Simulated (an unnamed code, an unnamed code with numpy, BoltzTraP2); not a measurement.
# Band extrema and thermoelectric coefficients of NaTlF2 (invented, alpha-NaFeO2 type), part 4 of 4

Wanted: the gap, valleys, effective masses and constant-relaxation-time transport of NaTlF2 (invented, alpha-NaFeO2 type).

unnamed code; DFT PBE, scalar-relativistic, plane waves, PAW.

So far, hole density-of-states mass at 300 K (m_e): step 10 (Boltzmann transport at constant relaxation time) 9.85.

## 11. BoltzTraP2

BoltzTraP2 reads the same dense bands, as an independent check.

This step: DFT PBE, scalar-relativistic, plane waves, PAW; rigid bands, constant relaxation time (BoltzTraP2 26.3.1).

The run is started by

```
$ btp2 -vv -n 2 interpolate -m 5 -e -0.12 -E 0.12 boltztrap.boltztrap
$ btp2 -vv -n 2 integrate interpolation.bt2 200:900:200
```

Numbers of over 12 decimals in the logs are rounded to 6 here.

The log of the run:

```text
[... loader messages cut ...]
INFO    │ successfully loaded a VASP calculation
INFO    │ Fermi energy: 0.190570
INFO    │ Number of independent second-order linear response tensors: 2
INFO    │ Nvalence (before BANDANA) = 36.0
INFO    │ BANDANA output
INFO    │ 12 0.038664 0.072923 True
INFO    │ 13 0.050561 0.081112 True
INFO    │ 14 0.060031 0.081112 True
INFO    │ 15 0.065674 0.086647 True
INFO    │ 16 0.074965 0.086647 True
INFO    │ 17 0.090735 0.138938 True
INFO    │ 18 0.242201 0.347950 True
INFO    │ 19 0.297463 0.513566 True
INFO    │ Nvalence (after BANDANA chops off low and high lying bands) = 12.0
INFO    │ there are 580 irreducible k points in the input
INFO    │ 2900 irreducible k points have been requested
INFO    │ 12 unique rotations
INFO    │ 34800 total k points in the sphere
INFO    │ 3055 irreducible k points have been generated
INFO    │ the interpolation took 0.992 s
INFO    │ about to save the results to <dir>
INFO    │ saving the results took 0.116 s
INFO    │ successfully loaded a BT2 calculation
INFO    │ Fermi energy: 0.190570
INFO    │ sucessfully loaded interpolation.bt2
INFO    │ rebuilding the bands took 0.749 s
INFO    │ computing the DOS took 0.547 s
INFO    │ smoothing the DOS took 0.000856 s
INFO    │ Temperatures: [200. 400. 600. 800.]
INFO    │ Fermi level from DFT: 0.190570
INFO    │ Refined Fermi level: 0.190641
INFO    │ Intrinsic chemical potential for each T: [0.19064149 0.19064149 0.19064149 0.19064149]
INFO    │ Chemical potentials: [0.06197158 0.06228811 0.06260464 ... 0.48960516 0.48992169 0.49023822]
INFO    │ computing the FD moments took 0.644 s
INFO    │ trace output file: interpolation.trace
INFO    │ conductivity/seebeck output file: interpolation.condtens
INFO    │ Hall coefficient output file: interpolation.halltens
INFO    │ JSON output file: interpolation.btj
```

Elapsed: 6.5 s, on 2 threads of Arm Neoverse V2, shared host; peak memory 0.69 GiB; 7.6 s of CPU time.

Resolved: 1.6 or more steps of the interpolation mesh to the thermal or Fermi wavevector, and some 400 points in the thermal shell; interpolated between the rows of .condtens and .halltens to the stated doping; y agrees with x. Transport, by row, the first 40 of 48 rows:

| T (K) | doping (cm^-3, + holes) | mu - E_VBM (eV) | S x (uV/K) | S z (uV/K) | sigma/tau x (1/(Ω m s)) | sigma/tau z (1/(Ω m s)) | kappa_e/tau x (W/(m K s)) | kappa_e/tau z (W/(m K s)) | R_H xyz, B along z (cm³/C) | resolved by the mesh |
| --- | --- | --- | --- | --- | --- | --- | --- | --- | --- | --- |
| 200 | -1.00e21 | 3.013 | -44.6 | -3 | 7.57e19 | 5.30e18 | 3.30e14 | 2.37e13 | -0.00421 | yes |
| 200 | -3.00e20 | 2.91 | -80.1 | -58.5 | 2.15e19 | 2.93e18 | 1.04e14 | 1.24e13 | -0.0151 | no |
| 200 | -1.00e20 | 2.856 | -130.1 | -116.7 | 7.28e18 | 1.15e18 | 3.24e13 | 4.48e12 | -0.0478 | no |
| 200 | -3.00e19 | 2.821 | -210.6 | -202 | 2.22e18 | 3.64e17 | 9.20e12 | 1.34e12 | -0.167 | no |
| 200 | -1.00e19 | 2.797 | -297.4 | -289.9 | 7.43e17 | 1.23e17 | 3.02e12 | 4.44e11 | -0.516 | no |
| 200 | -1.00e18 | 2.755 | -490.9 | -485.2 | 7.46e16 | 1.23e16 | 3.03e11 | 4.40e10 | -5.22 | no |
| 200 | 1.00e18 | 0.107 | 707.3 | 718 | 1.27e16 | 5.30e15 | 3.70e10 | 1.77e10 | 5.49 | yes |
| 200 | 1.00e19 | 0.0672 | 509 | 519.7 | 1.27e17 | 5.30e16 | 3.72e11 | 1.78e11 | 0.549 | yes |
| 200 | 3.00e19 | 0.0479 | 414.4 | 425.2 | 3.81e17 | 1.59e17 | 1.12e12 | 5.35e11 | 0.183 | yes |
| 200 | 1.00e20 | 0.0259 | 311 | 322.1 | 1.27e18 | 5.30e17 | 3.78e12 | 1.81e12 | 0.0546 | yes |
| 200 | 3.00e20 | 0.0035 | 217.4 | 229.2 | 3.76e18 | 1.60e18 | 1.17e13 | 5.66e12 | 0.018 | yes |
| 200 | 1.00e21 | -0.0303 | 119.2 | 133.5 | 1.21e19 | 5.39e18 | 4.30e13 | 2.14e13 | 0.00517 | yes |
| 400 | -1.00e21 | 3.009 | -77.3 | -17 | 7.34e19 | 4.90e18 | 6.35e14 | 3.59e13 | -0.00434 | yes |
| 400 | -3.00e20 | 2.898 | -141.4 | -98.3 | 2.19e19 | 2.56e18 | 1.91e14 | 1.57e13 | -0.0148 | yes |
| 400 | -1.00e20 | 2.835 | -215.2 | -180.5 | 7.29e18 | 9.92e17 | 6.23e13 | 5.83e12 | -0.0461 | yes |
| 400 | -3.00e19 | 2.783 | -309.4 | -278.4 | 2.20e18 | 3.13e17 | 1.85e13 | 1.80e12 | -0.157 | yes |
| 400 | -1.00e19 | 2.742 | -401.1 | -371.2 | 7.33e17 | 1.06e17 | 6.12e12 | 6.04e11 | -0.475 | yes |
| 400 | -1.00e18 | 2.662 | -598 | -568.8 | 7.33e16 | 1.07e16 | 6.10e11 | 6.06e10 | -4.76 | yes |
| 400 | 1.00e18 | 0.2409 | 769.4 | 788.5 | 1.15e16 | 5.42e15 | 6.06e10 | 3.28e10 | 4.99 | yes |
| 400 | 1.00e19 | 0.1614 | 571.1 | 590.1 | 1.15e17 | 5.42e16 | 6.08e11 | 3.29e11 | 0.499 | yes |
| 400 | 3.00e19 | 0.1232 | 476.4 | 495.5 | 3.44e17 | 1.63e17 | 1.83e12 | 9.88e11 | 0.166 | yes |
| 400 | 1.00e20 | 0.0807 | 372.8 | 391.9 | 1.14e18 | 5.42e17 | 6.11e12 | 3.31e12 | 0.0496 | yes |
| 400 | 3.00e20 | 0.0399 | 278.5 | 297.8 | 3.40e18 | 1.63e18 | 1.85e13 | 1.00e13 | 0.0163 | yes |
| 400 | 1.00e21 | -0.0123 | 176.6 | 196.3 | 1.09e19 | 5.47e18 | 6.37e13 | 3.45e13 | 0.00467 | yes |
| 600 | -1.00e21 | 3.001 | -105.4 | -33.7 | 7.28e19 | 4.41e18 | 8.79e14 | 4.01e13 | -0.00435 | yes |
| 600 | -3.00e20 | 2.878 | -186.1 | -126.2 | 2.19e19 | 2.15e18 | 2.63e14 | 1.56e13 | -0.0148 | yes |
| 600 | -1.00e20 | 2.801 | -269.7 | -216 | 7.30e18 | 8.24e17 | 8.74e13 | 5.66e12 | -0.045 | yes |
| 600 | -3.00e19 | 2.731 | -368.8 | -317.6 | 2.19e18 | 2.59e17 | 2.62e13 | 1.75e12 | -0.152 | yes |
| 600 | -1.00e19 | 2.672 | -462 | -411.6 | 7.30e17 | 8.77e16 | 8.72e12 | 5.88e11 | -0.456 | yes |
| 600 | -1.00e18 | 2.552 | -659.7 | -609.7 | 7.30e16 | 8.82e15 | 8.69e11 | 5.90e10 | -4.57 | yes |
| 600 | 1.00e18 | 0.3858 | 802.1 | 819 | 1.03e16 | 5.30e15 | 6.99e10 | 3.71e10 | 4.55 | yes |
| 600 | 1.00e19 | 0.2666 | 603.7 | 620.7 | 1.03e17 | 5.30e16 | 7.00e11 | 3.73e11 | 0.455 | yes |
| 600 | 3.00e19 | 0.2096 | 509 | 526 | 3.09e17 | 1.59e17 | 2.10e12 | 1.12e12 | 0.151 | yes |
| 600 | 1.00e20 | 0.1464 | 405.3 | 422.2 | 1.02e18 | 5.30e17 | 7.02e12 | 3.74e12 | 0.0453 | yes |
| 600 | 3.00e20 | 0.0869 | 310.7 | 327.4 | 3.05e18 | 1.59e18 | 2.11e13 | 1.12e13 | 0.0149 | yes |
| 600 | 1.00e21 | 0.0151 | 207.2 | 223.1 | 9.82e18 | 5.27e18 | 7.08e13 | 3.76e13 | 0.00425 | yes |
| 800 | -1.00e21 | 2.99 | -128.1 | -49.6 | 7.23e19 | 3.94e18 | 1.09e15 | 4.14e13 | -0.00434 | yes |
| 800 | -3.00e20 | 2.852 | -217.7 | -147.4 | 2.18e19 | 1.81e18 | 3.23e14 | 1.48e13 | -0.0147 | yes |
| 800 | -1.00e20 | 2.76 | -306.2 | -240 | 7.28e18 | 6.83e17 | 1.08e14 | 5.25e12 | -0.0444 | yes |
| 800 | -3.00e19 | 2.67 | -407.4 | -342.9 | 2.18e18 | 2.14e17 | 3.23e13 | 1.61e12 | -0.149 | yes |

Where its mesh resolves the carriers it lies within 1 µV/K of the own sums, in the mean over directions.

## 12. Transport again, with the gap or the interpolation changed

Another number of star functions tests whether the interpolation has settled.

This step: DFT PBE, scalar-relativistic, plane waves, PAW (unnamed code with numpy post-processing).

Mean of the diagonal. Seebeck coefficient against n-type doping:

| n-type doping (cm^-3) | 300 K (μV/K) | 600 K (μV/K) | 900 K (μV/K) |
| --- | --- | --- | --- |
| 1.0e17 | -745 | -841 | -890 |
| 1.0e18 | -547 | -643 | -691 |
| 3.0e18 | -453 | -548 | -597 |
| 1.0e19 | -351 | -445 | -493 |
| 3.0e19 | -260 | -352 | -399 |
| 1.0e20 | -170 | -252 | -297 |
| 3.0e20 | -101 | -166 | -206 |
| 1.0e21 | -43.8 | -81.5 | -111 |

Mean of the diagonal. The Seebeck coefficient by p-type doping:

| p-type doping (cm^-3) | 300 K (μV/K) | 600 K (μV/K) | 900 K (μV/K) |
| --- | --- | --- | --- |
| 1.0e17 | 948 | 1006 | 1031 |
| 1.0e18 | 750 | 808 | 833 |
| 3.0e18 | 655 | 713 | 738 |
| 1.0e19 | 552 | 609 | 634 |
| 3.0e19 | 457 | 515 | 540 |
| 1.0e20 | 353 | 411 | 436 |
| 3.0e20 | 259 | 316 | 341 |
| 1.0e21 | 159 | 213 | 236 |

Settings: bands on 18×18×18 points, 7667 star functions (12 a point), sums on 120×120×120; no shift of the gap.

For p-type 1e18 cm⁻³ at 900 K the Seebeck coefficient goes from 833 to 833 µV/K.

## 13. Summary of results

| Item | Value |
| --- | --- |
| gap | 2.809 eV, indirect |
| valence-band maximum | k = (0.11, 0.46, -0.17) |
| conduction-band minimum | F |
| electron masses (mₑ) | 0.234, 0.764, 2.06 |
| electron valleys | 3 |
| hole masses (mₑ) | 1.33, 2.52, 32 |
| hole valleys | 12 |
| Seebeck coefficient at 300 K, n-type 1e19 cm⁻³ (x, y, z) | -357, -357, -339 µV/K |
| Seebeck coefficient at 300 K, p-type 1e19 cm⁻³ (x, y, z) | 546, 546, 562 µV/K |

In words: NaTlF2 (invented, alpha-NaFeO2 type) has an indirect gap of 2.81 eV at this level, from k = (0.11, 0.46, -0.17) to F, with conductivity masses of 0.49 mₑ (from the curvature) for electrons and 2.5 mₑ for holes. The conduction valley is strongly anisotropic: its heaviest mass is 8.8 times its lightest. At 1e20 cm⁻³ and 300 K the power factor over τ is larger for electrons, by a factor of 1.3; equal relaxation times are assumed, which favours heavy bands. BoltzTraP2 and the finer own interpolation differ by 0 µV/K in the median over 12 shared points, 0 at most. Between 1e17 and 1e18 cm⁻³ the Seebeck coefficient of holes falls by 198 µV/K, the (k/e) ln 10 = 198 µV/K a decade of a non-degenerate gas. At 300 K and 1e18 cm⁻³ the holes give a Lorenz number of 1.44e-8 V²/K², against 1.86e-8 for one parabolic band: bands that are flat along one direction or narrow against kT pull it down (1.49e-8 in two dimensions). Semilocal functionals usually give gaps that are too small, and light masses that are too light along with them. Spin–orbit coupling is left out, which can shift and split bands of the heavier elements. The structure was built on a prototype and is not known to exist; its stability against other structures was not tested. A valley off the symmetry points is so flat that its masses mean little at room temperature. Heavy hole masses rest on level differences of a few meV, which the changing plane-wave count disturbs at this cutoff; they can be off by a quarter.

[Launcher and loader lines and one remark on files are left out of these logs.]

[Logs are printed without paths, hosts, clocks, repeated set-up lines and the standing remarks that a program may print on its own settings, such as how far it seeks lower states.]

[Hosts, paths, dates, database ids (printed as entryN), source tags and the programs' standing remarks are cut or masked in the printed files.]
